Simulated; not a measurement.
# WS2 (1T sheet): Hubbard U and Hund's J by constrained RPA

Aim: U, U′ and J for the W t2g shell of WS2 (1T sheet).

Program: an electronic-structure code. Level of theory: non-magnetic PBE, then constrained RPA, plane waves, PAW. Results are calculated unless marked as measured.

**1. The structure**

The cell holds 3 atoms: 1 W and 2 S. Its edges and angles: a = 3.205 Å, b = 3.205 Å, c = 29.617 Å, α = 90.0°, β = 90.0°, γ = 120.0°. Vacuum lies along c.

The structure was relaxed with PBE. The structure was generated from a model, not taken from a measurement. The runs that relaxed it are not among those shown. The program's search for lower electronic states was switched off, so nothing shows that the state found is the lowest. Spin-orbit coupling is left out unless a step names it. The default PAW set here is soft_2. Its files were made with PBE. The Coulomb interaction is cut off across the vacuum.

**2. PBE bands and orbital weights**

This step: DFT, PBE, plane waves, PAW.

The input, input.yaml:

```yaml
crystal:
  lattice:
    - [0.0, 2.26637221, 2.26637221]
    - [2.26637221, -2.26637221, 0.0]
    - [17.09949059, 17.09949059, -17.09949059]
  atoms:
    - { symbol: W, position: [0.0, 0.0, 0.3192165679] }
    - { symbol: S, position: [0.3333333333, 0.6666666667, 0.3725653752] }
    - { symbol: S, position: [0.6666666667, 0.3333333333, 0.2658677606] }
  periodic: [true, true, false]
kpoints:
  mp_grid: { grid: [12, 12, 1] }
  band_path:
    path:
      - [0.0, 0.0, 0.0]
      - [0.5, 0.0, 0.0]
      - [0.33333333, 0.33333333, 0.0]
      - [0.0, 0.0, 0.0]
    npoints: 10
hamiltonian:
  xc: pbe
scf:
  occupations: { method: gaussian, width: 0.08 }
  n_extra_bands: 19
  max_iter: 150
  lower_state_search: "off"
output:
  eigenvalues: true
  forces: true
  stress: true
  fatbands: true
  write_density: true
  write_potential: true
  elf: true
  volumetric_format: npy
```

The run is started by

```sh
$ dft run input.yaml --threads 4 --pin off --max-ram 14745MiB --backend cpu --events-out ev --progress --plain --runs-dir out
```

Numbers of over 12 decimals in the logs are rounded to 6 here.

Log:

```text
scf.n_extra_bands = 19 over 13 filled bands (N_el = 26.0): the run solves 32 bands
Engine: dft, aarch64-unknown-linux-gnu
Pseudopotentials: kind: paw
Pseudopotential: W, paw, valence charge 14, recommended cutoff 420 eV (normal), W.paw
Pseudopotential: S, paw, valence charge 6, recommended cutoff 420 eV (normal), S.paw
Functional definition: PBE
  parameter kappa = 0.804
  parameter beta = 0.066725
  exchange = pbe_x(kappa = kappa, mu = beta*pi^2/3)
  correlation = pbe_c(beta = beta)
Crystal: 3 atoms, lattice volume = 263.492 Å³
Basis set: ecut = 420 eV, 5211 PW (Γ), exchange–correlation on 48×48×400 points (8 copies of the dense FFT grid, shifted against one another)
Bands: 32, of which v1, the nominal top of the filled ones, is band 13 counted from 1 (12 counted from 0)
Symmetry: 12 space group operations
Space group: P-3m1 (ITA 164), of the structure as read, at distance tolerance 6.4e-5 Å
k-points: 19 of 144
Non-local potential: W, projectors of the file, l = 0: 3, l = 1: 2, l = 2: 2, l = 3: 1
Non-local potential: S, projectors of the file, l = 0: 2, l = 1: 2, l = 2: 2
PAW form: soft (Blöchl's): semilocal exchange-correlation on the pseudo side does not see the compensation charge
PAW one-centre angular grid: W, 590 points (default); XC on 64 Gauss nodes
PAW one-centre angular grid: S, 110 points (default); XC on 64 Gauss nodes
Initial density: superposition of atomic densities (neutral atoms: chi_scale 0, normalization atom), corrected by the library's trained network
Initial wavefunctions: pseudopotential atomic-orbital guess
Functional: x = pbe(κ = 0.804, μ = 0.219515), c = pbe(β = 0.066725)
SCF iter   1: F=—  HF=-12190.537405 eV  |F-HF|=—  |Δ(HF+E_count)|=         —  Δρ=1.98e-3  dr2=1.28e-2  ethr=1.77e-3  ⟨swp⟩=12.5  Hψ=5342  notcnv=0  defer=135
preconditioner: auto → LDOS  [metal: Δε(μ)=0.071 eV  Ē_g=13.724 eV  σ=0.080 eV  W_gap=0.47  n_scr=16 (ndim 8)  ℏωp=9.7 eV  f_vac=0.762  D(μ)=2.72/eV (n_scr^D=12)  β→1.0]
SCF iter   2: F=—  HF=-12190.538706 eV  |F-HF|=—  |Δ(HF+E_count)|=   1.30e-3  Δρ=7.94e-4  dr2=1.40e-3  ethr=4.93e-5  ⟨swp⟩=3.5  Hψ=1292  notcnv=0  defer=249
SCF iter   3: F=—  HF=-12190.538506 eV  |F-HF|=—  |Δ(HF+E_count)|=   2.00e-4  Δρ=2.09e-4  dr2=2.27e-4  ethr=5.38e-6  ⟨swp⟩=4.1  Hψ=925  notcnv=0  defer=249
SCF iter   4: F=—  HF=-12190.538497 eV  |F-HF|=—  |Δ(HF+E_count)|=   9.03e-6  Δρ=7.36e-5  dr2=2.06e-5  ethr=8.74e-7  ⟨swp⟩=2.6  Hψ=597  notcnv=0  defer=249
SCF iter   5: F=—  HF=-12190.538344 eV  |F-HF|=—  |Δ(HF+E_count)|=   1.54e-4  Δρ=1.84e-5  dr2=3.05e-6  ethr=7.94e-8  ⟨swp⟩=3.4  Hψ=844  notcnv=0  defer=249
SCF iter   6: F=-12190.538344 eV  HF=-12190.538343 eV  |F-HF|=1.68e-7  |Δ(HF+E_count)|=   1.48e-7  Δρ=3.94e-6  dr2=5.43e-8  ethr=3.85e-10  ⟨swp⟩=32.9  Hψ=8962  notcnv=0
SCF 1 converged in 6 iterations: F = -12190.538344 eV  dr2 = 5.43e-8
  greatest PAW one-centre occupation: 1.000 electrons in one spin orbital (limit 2), on the W atom at site 0 (counted from 0), in its partial waves of l = 0
NSCF: frozen V_eff on 31 k-points
WARN: The input density's exchange-correlation potential varies sharply where the density is thin. Do not read a vacuum level from v_tot or v_xc, or from such a field of the output density. On a cell that repeats whose density bears no net charge and no dipole along the vacuum's axis use v_es (v_loc + v_h of the components); under efield.dipole_correction with no amplitude use v_es + v_field, which holds any external [...]
SCF converged after 6 iterations
Free energy (F): -12190.538344 eV
Harris-Foulkes:  -12190.538343 eV  (|F-HF|=1.68e-7)
Internal energy: -12190.529628 eV  (E = F + TS)
E sigma→0 (E₀):  -12190.533986 eV
Entropy (-TS):   -0.008715 eV (-2.905 meV/atom)
Fermi energy:    -4.894512 eV
--- Per-component energies (eV) ---
  E_band       = -622.749357
  E_kinetic    = 664.292913
  E_local      = -42578.184588  (includes V_loc(G=0)·N_el)
  E_nonlocal   = 57.532893
  E_hartree    = 20891.060949
  E_xc         = -461.016219
  E_vxc        = -413.491090  (∫ρ·V_xc dr)
  E_paw        = -9763.084869  (= ΣΔE_a)
  E_vpaw       = -135.052429  (= ΣTr[D̂ρ^β])
  E_aug_tail   = -0.000057  (compensation charges beyond the density's cutoff)
  E_ewald      = 18998.869351
  E_smearing   = -0.008715  (= −TS)
  E_closure    = 0.000000  (closes the sum)
  Σ components = -12190.538344   (vs F -12190.538344, Δ=0.00e0)
--- Forces (eV/Å), atoms counted from 1 ---
  atom   1  W      0.00000000     0.00000000    -0.00000000
  atom   2  S      0.00612660     0.00612660    -0.00612660
  atom   3  S     -0.00612660    -0.00612660     0.00612660
  max |Σ_I F_I| component: 9.54e-18 eV/Å
--- 2D stress c σ (N/m, compression-positive) ---
        0.072954      -0.036477       0.036477
       -0.036477       0.072954       0.036477
        0.036477       0.036477       0.072954
  P = ½ c Tr σ = 0.1094 N/m
--- Band table (eV; the first three rows and the last of 19) ---
  k-point 0: bands = [... 9 lower, -8.1224, -5.7730, -5.6969, -5.6969, -5.4384, -5.4384, -1.5106 (-1.5106°), -1.5106 (-1.5106°), ... 15 higher]
  k-point 1: bands = [... 9 lower, -7.7890, -6.6657, -6.2937, -5.7977, -4.9428, -4.8475, -1.8619 (-1.8619°), -1.5533 (-1.5533°), ... 15 higher]
  k-point 2: bands = [... 9 lower, -8.1491, -7.3869, -6.8466, -5.9979, -4.5707, -4.3034, -2.2758, -1.5750, ... 15 higher]
  k-point 18: bands = [... 9 lower, -9.0608, -9.0608, -8.9240, -4.2340, -4.2340, -4.0360, -1.2600, -1.2600, ... 15 higher]
  ° read free of the cell's end (the report's vacuum.weakly_bound_levels)
```

Wall time 7.5 s (4 threads of Arm Neoverse V1, shared host); peak memory 0.63 GiB.

Electronic bands along the path, in eV, zero at the Fermi level:

| point | band 10 | band 11 | band 12 | band 13 | band 14 | band 15 | band 16 | band 17 |
| --- | --- | --- | --- | --- | --- | --- | --- | --- |
| Γ | -3.23 | -0.88 | -0.80 | -0.80 | -0.54 | -0.54 | 3.38 | 3.38 |
| halfway | -3.92 | -2.59 | -2.19 | -1.54 | 0.70 | 0.93 | 2.84 | 3.43 |
| M | -4.29 | -3.20 | -2.19 | -1.95 | 1.61 | 2.29 | 3.77 | 4.07 |
| halfway | -4.41 | -3.99 | -3.31 | -0.73 | 1.35 | 1.83 | 2.99 | 4.25 |
| K | -4.17 | -4.17 | -4.03 | 0.66 | 0.66 | 0.86 | 3.63 | 3.63 |
| halfway | -3.78 | -3.65 | -2.41 | -0.69 | 0.04 | 1.48 | 2.58 | 3.65 |
| Γ | -3.23 | -0.88 | -0.80 | -0.80 | -0.54 | -0.54 | 3.38 | 3.38 |

Of the projections kept (W 5d, S 3p), the largest for each band there; the rest of the weight can lie on other orbitals:

| point | band 10 | band 11 | band 12 | band 13 | band 14 | band 15 | band 16 | band 17 |
| --- | --- | --- | --- | --- | --- | --- | --- | --- |
| Γ | S 3p 0.98 | W 5d 0.61 | W 5d 0.95 | W 5d 0.95 | S 3p 0.98 | S 3p 0.98 | S 3p 0.60 | S 3p 0.60 |
| M | W 5d 0.50 | S 3p 0.94 | W 5d 0.66 | S 3p 0.97 | W 5d 1.00 | W 5d 0.79 | S 3p 0.50 | S 3p 0.18 |
| K | S 3p 0.62 | S 3p 0.62 | S 3p 0.97 | W 5d 0.63 | W 5d 0.63 | W 5d 0.81 | W 5d 0.47 | W 5d 0.47 |
| Γ | S 3p 0.98 | W 5d 0.61 | W 5d 0.95 | W 5d 0.95 | S 3p 0.98 | S 3p 0.98 | S 3p 0.60 | S 3p 0.60 |

ELF in the ca plane at fractional y = 0.000, with atoms of W within 0.2 Å of it. It is the smooth field of the valence electrons, not physical close to the nuclei.

Values, 5 rows by 16 columns, each cell a mean:
```
0.00 0.00 0.00 0.00 0.00 0.01 0.08 0.26 0.50 0.51 0.26 0.09 0.01 0.00 0.00 0.00
0.00 0.00 0.00 0.00 0.00 0.08 0.47 0.65 0.33 0.33 0.65 0.48 0.09 0.00 0.00 0.00
0.00 0.00 0.00 0.00 0.01 0.16 0.67 0.76 0.44 0.42 0.75 0.68 0.17 0.01 0.00 0.00
0.00 0.00 0.00 0.00 0.00 0.05 0.33 0.55 0.36 0.36 0.54 0.34 0.05 0.00 0.00 0.00
0.00 0.00 0.00 0.00 0.00 0.00 0.04 0.20 0.49 0.49 0.20 0.05 0.00 0.00 0.00 0.00
```
Columns run along c (16.0 Å, from fractional 0.02 to 0.56 of the cell), rows up along a (3.2 Å). Atoms in or near the plane, at fractional coordinates: W at (0.32, 0.00).

Valence density in the ca plane at fractional y = 0.000, with atoms of W within 0.2 Å of it. It is the smooth field of the valence electrons, not physical close to the nuclei.

Ten steps, logarithmic in the rise over the least value, from '0' (0.0 e/Å³) to '9' (5.0 e/Å³), each cell a mean:
```
00000000000000000012347999853221000000000000
00000000000000000123445788644321100000000000
00000000000000000234444455444432100000000000
00000000000000001234554433445543100000000000
00000000000000001234554444445543100000000000
00000000000000000123444566544432100000000000
00000000000000000112346899754321000000000000
00000000000000000012347999963211000000000000
```
Columns run along c (16.0 Å, from fractional 0.02 to 0.56 of the cell), rows up along a (3.2 Å). Atoms in or near the plane, at fractional coordinates: W at (0.32, 0.00).

**3. Constrained RPA: W t2g + anion p, bands v7 to c2, 6×6×1 mesh, medium accuracy**

Constrained RPA screens the interaction with every transition except those inside the target bands, which a later many-body model would treat itself.

This step: constrained RPA on PBE, plane waves, PAW.

input.yaml, the sections that differ from step 2:

```yaml
kpoints:
  mp_grid: { grid: [12, 12, 1] }
output:
  crpa:
    kmesh: [6, 6, 1]
    target_bands: [v7, c2]
    projections:
      - { species: W, l: d, shell: 5, orbitals: [dxz, dyz, dxy] }
      - { species: S, l: p, shell: 3 }
  local_orbitals:
    kmesh: [12, 12, 1]
    orbitals:
      - { species: W, l: d, shell: 5, orbitals: [dxz, dyz, dxy] }
      - { species: S, l: p, shell: 3 }
    window: { bands: [v7, c2] }
    seedname: lo
# crystal, hamiltonian, scf: as in step 2
```

Log:

```text
[...]
Crystal: 3 atoms, lattice volume = 263.492 Å³
Basis set: ecut = 420 eV, 5211 PW (Γ)
Bands: 32, of which v1, the nominal top of the filled ones, is band 13 counted from 1 (12 counted from 0)
Symmetry: 12 space group operations
[...]
k-points: 19 of 144
[...]
SCF iter   1: F=—  HF=-12190.537359 eV  |F-HF|=—  |Δ(HF+E_count)|=         —  Δρ=1.98e-3  dr2=1.30e-2  ethr=1.77e-3  ⟨swp⟩=12.5  Hψ=5367  notcnv=0  defer=134
[...]
SCF iter   6: F=-12190.538402 eV  HF=-12190.538402 eV  |F-HF|=3.30e-8  |Δ(HF+E_count)|=   2.46e-7  Δρ=3.90e-6  dr2=6.03e-8  ethr=3.85e-10  ⟨swp⟩=19.8  Hψ=6338  notcnv=0
SCF 1 converged in 6 iterations: F = -12190.538402 eV  dr2 = 6.03e-8
[...]
NSCF: frozen V_eff on 22 k-points
[...]
cRPA screening: q 1/36
cRPA screening: q 2/36
cRPA screening: q 6/36 (q-point 3)
cRPA screening: q 10/36 (q-point 4)
cRPA screening: q 12/36 (q-point 8)
cRPA screening: q 14/36 (q-point 9)
cRPA screening: q 18/36 (q-point 10)
cRPA screening: q 22/36 (q-point 11)
cRPA screening: q 26/36 (q-point 12)
cRPA screening: q 28/36 (q-point 15)
cRPA screening: q 30/36 (q-point 16)
cRPA screening: q 34/36 (q-point 17)
cRPA screening: q 36/36 (q-point 22)
SCF converged after 6 iterations
Free energy (F): -12190.538402 eV
[...]
Internal energy: -12190.529687 eV  (E = F + TS)
E sigma→0 (E₀):  -12190.534045 eV
Entropy (-TS):   -0.008715 eV (-2.905 meV/atom)
Fermi energy:    -4.894293 eV
[...]
--- Band table (eV; the first three rows and the last of 19) ---
  k-point 0: bands = [... 9 lower, -8.1222, -5.7728, -5.6967, -5.6967, -5.4382, -5.4382, -1.5104, -1.5104, ... 15 higher]
  k-point 1: bands = [... 9 lower, -7.7888, -6.6654, -6.2935, -5.7975, -4.9426, -4.8473, -1.8617, -1.5531, ... 15 higher]
  k-point 2: bands = [... 9 lower, -8.1489, -7.3867, -6.8464, -5.9977, -4.5704, -4.3032, -2.2754, -1.5748, ... 15 higher]
  k-point 18: bands = [... 9 lower, -9.0606, -9.0606, -8.9238, -4.2338, -4.2338, -4.0358, -1.2598, -1.2598, ... 15 higher]
  the weakly bound empty levels are not read free of the cell's end (no_gap_told)
--- cRPA (band scheme, projected local orbitals): target bands 7..15 (1-based), 9 Wannier function(s), 6×6×1 mesh, 30 bands' worth read of 35 solved, ecut_chi 136.0 eV, v(q+G=0) probe_charge, pair densities all_electron ---
  χ-basis size per q: N_G = 855..981
  window electrons = 14.0000, filled by tetrahedron_uncorrected; constrained ε̄⁻¹(q = 0, 0) head = 0.675032; min gauge Gram eig = 0.3896
  Kanamori averages over each shell's own Wannier functions (sites counted from 0, functions from 1):
  Each shell's averages of U are screened by what lies outside the whole window alone: parameters of one model of all the shells.
    Site 0, 5D, 3 of 5 d orbitals (Wannier functions 1, 2, 3; wannier90's mr 2, 3, 5):
      screened: U = 4.4303 eV, U' = 3.6475 eV, J = 0.3637 eV
      screened, to within: U = 7.8e-3 eV, U' = 7.8e-3 eV, J = 5.6e-4 eV
      bare: V = 12.3742 eV, V' = 11.3079 eV, J = 0.4973 eV
    Site 1, 3P, 3 of 3 p orbitals (Wannier functions 4, 5, 6; wannier90's mr 1, 2, 3):
      screened: U = 4.6468 eV, U' = 3.7276 eV, J = 0.3688 eV
      screened, to within: U = 8.3e-3 eV, U' = 8.3e-3 eV, J = 7.1e-4 eV
      bare: V = 11.6688 eV, V' = 10.1586 eV, J = 0.5973 eV
    Site 2, 3P, 3 of 3 p orbitals (Wannier functions 7, 8, 9; wannier90's mr 1, 2, 3):
      screened: U = 4.6468 eV, U' = 3.7276 eV, J = 0.3688 eV
      screened, to within: U = 8.3e-3 eV, U' = 8.3e-3 eV, J = 7.1e-4 eV
      bare: V = 11.6688 eV, V' = 10.1586 eV, J = 0.5973 eV
  Hermiticity witness max|P − P†| over intra, direct and exchange elements: 8.44e-15 eV (screened), 8.21e-17 eV (bare)
  Reality witness max|Im| over intra, direct and exchange elements: 2.84e-12 eV (screened), 9.00e-12 eV (bare)
```

Elapsed: 3.9 min, on 4 threads; peak memory 1.6 GiB; 15 min of CPU time.

This step gave:

```
U                                                 : 4.430 eV
U prime (inter-orbital)                           : 3.647 eV
J                                                 : 0.3637 eV
bare V                                            : 12.37 eV
bare J                                            : 0.4973 eV
stated bound on U                                 : 0.007783 eV
U over bare V                                     : 0.3580
electrons in the window                           : 14.00
head of the constrained inverse dielectric matrix : 0.6750
least eigenvalue of the projection's overlap      : 0.3896
target functions                                  : 9
bands in the sums                                 : 30
r.m.s. miss of the model bands                    : 0.002181 eV
width of the target bands                         : 9.839 eV
weight of the projected orbitals in the window    : 0.9382
```

On the W t2g shell, screening brings the on-site interaction from 12.4 eV down to U = 4.43 eV.

Kanamori averages over each shell's functions. Crpa shells, by row:

| site | element | shell | orbitals | U (eV) | U' (eV) | J (eV) | bare V (eV) | bare V' (eV) | bare J (eV) | bound on U (eV) |
| --- | --- | --- | --- | --- | --- | --- | --- | --- | --- | --- |
| 1 | W | 5D | 3 | 4.43 | 3.647 | 0.3637 | 12.37 | 11.31 | 0.4973 | 0.007783 |
| 2 | S | 3P | 3 | 4.647 | 3.728 | 0.3688 | 11.67 | 10.16 | 0.5973 | 0.008266 |
| 3 | S | 3P | 3 | 4.647 | 3.728 | 0.3688 | 11.67 | 10.16 | 0.5973 | 0.008266 |

Projected local orbitals of the target window. Electronic bands along the path, in eV, zero at the Fermi level; # counts the bands kept:

| point | #4 | #5 | #6 | #7 | #8 | #9 |
| --- | --- | --- | --- | --- | --- | --- |
| Γ | -3.23 | -0.88 | -0.80 | -0.80 | -0.54 | -0.54 |
| halfway | -3.92 | -2.59 | -2.19 | -1.54 | 0.70 | 0.93 |
| M | -4.29 | -3.20 | -2.19 | -1.95 | 1.61 | 2.29 |
| halfway | -4.41 | -3.99 | -3.31 | -0.73 | 1.35 | 1.83 |
| K | -4.17 | -4.17 | -4.03 | 0.66 | 0.66 | 0.86 |
| halfway | -3.78 | -3.65 | -2.41 | -0.69 | 0.04 | 1.48 |
| Γ | -3.23 | -0.88 | -0.80 | -0.80 | -0.54 | -0.54 |

The same for Kohn-Sham, solved directly:

| point | #4 | #5 | #6 | #7 | #8 | #9 |
| --- | --- | --- | --- | --- | --- | --- |
| Γ | -3.23 | -0.88 | -0.80 | -0.80 | -0.54 | -0.54 |
| M | -4.29 | -3.20 | -2.19 | -1.95 | 1.61 | 2.29 |
| K | -4.17 | -4.17 | -4.03 | 0.66 | 0.66 | 0.86 |
| Γ | -3.23 | -0.88 | -0.80 | -0.80 | -0.54 | -0.54 |

The first set of electronic bands as a text plot (rows in eV):

```
    2.1 |                 *********          *******
    1.7 |               ********** **               **
    1.3 |           ******        ******   **
    0.9 |       ******                *****           ***
    0.4 |     ****                      *  **            **
    0.0 |   **                        **     ************  **
   -0.4 |***                        **            **         ****
   -0.8 |*****                    **                *************
   -1.2 | **  ****              **                           ***
   -1.6 |   **    ****        **                           **
   -2.0 |   ******************                        *******
   -2.4 |     ******          *                     **
   -2.8 |   ****    **         *                  **     *******
   -3.2 |***          ***************          ***    ***       *
   -3.7 |       **                *  ***   ****     *****
   -4.1 |*****************         *    *****     **     ********
   -4.5 | **      **      **************   *******    ***    ***
   -4.9 |   ****      ******   ******        **   **       **
   -5.3 |       ******      ***      ***   **       **   **
   -5.7 |             *******************    ************
   -6.1 |         ****                  *****  ***    ***
   -6.5 |     ****    **              **   ****          **
   -6.9 |*****          **         ***                     ******
   -7.3 |                 *********
         Γ                   M           K                      Γ
```

Onsite levels, by row:

| orbital | level less Fermi level (eV) |
| --- | --- |
| W1 dxz | -1.173 |
| W1 dyz | -1.173 |
| W1 dxy | -1.173 |
| S2 pz | -3.703 |
| S2 px | -3.703 |
| S2 py | -3.703 |
| S3 pz | -3.703 |
| S3 px | -3.703 |
| S3 py | -3.703 |

Largest distinct elements between sites. Hoppings, by row:

| from | to | cell | distance (Å) | t (eV) |
| --- | --- | --- | --- | --- |
| S3 py | W1 dxy | 1 1 0 | 2.433 | 1.163 |
| S2 pz | S3 pz | 1 1 0 | 4.867 | 0.9405 |
| W1 dxz | W1 dxz | -1 -1 0 | 3.205 | -0.907 |
| W1 dyz | W1 dxy | 1 1 0 | 3.205 | 0.3041 |
| S3 px | S3 px | 0 -1 0 | 3.205 | 0.2923 |
| S2 px | S2 pz | 1 1 0 | 3.205 | 0.2838 |
| W1 dyz | W1 dyz | 1 1 0 | 3.205 | 0.2351 |
| S3 pz | S2 pz | 0 -1 0 | 3.662 | 0.232 |
| S3 pz | S3 px | -1 -1 0 | 3.205 | 0.2224 |
| S2 py | S3 py | 1 1 0 | 4.867 | -0.1231 |
| W1 dxz | W1 dxz | -2 -2 0 | 6.41 | 0.1205 |
| S3 py | S2 px | 1 0 0 | 3.662 | -0.1113 |

(Part 1 of 2 ends here.)

[Paths, hosts, dates, memory and timing lines, banners, echoed tables and standing remarks are left out of the program output.]

[Logs are printed without paths, hosts, clocks, repeated set-up lines and the standing remarks that a program may print on its own settings, such as how far it seeks lower states.]

[Runs of the session that timed out or met a known fault of the program may be left out.]

[Hosts, paths, dates, database ids (printed as entryN), source tags and the programs' standing remarks are cut or masked in the printed files.]
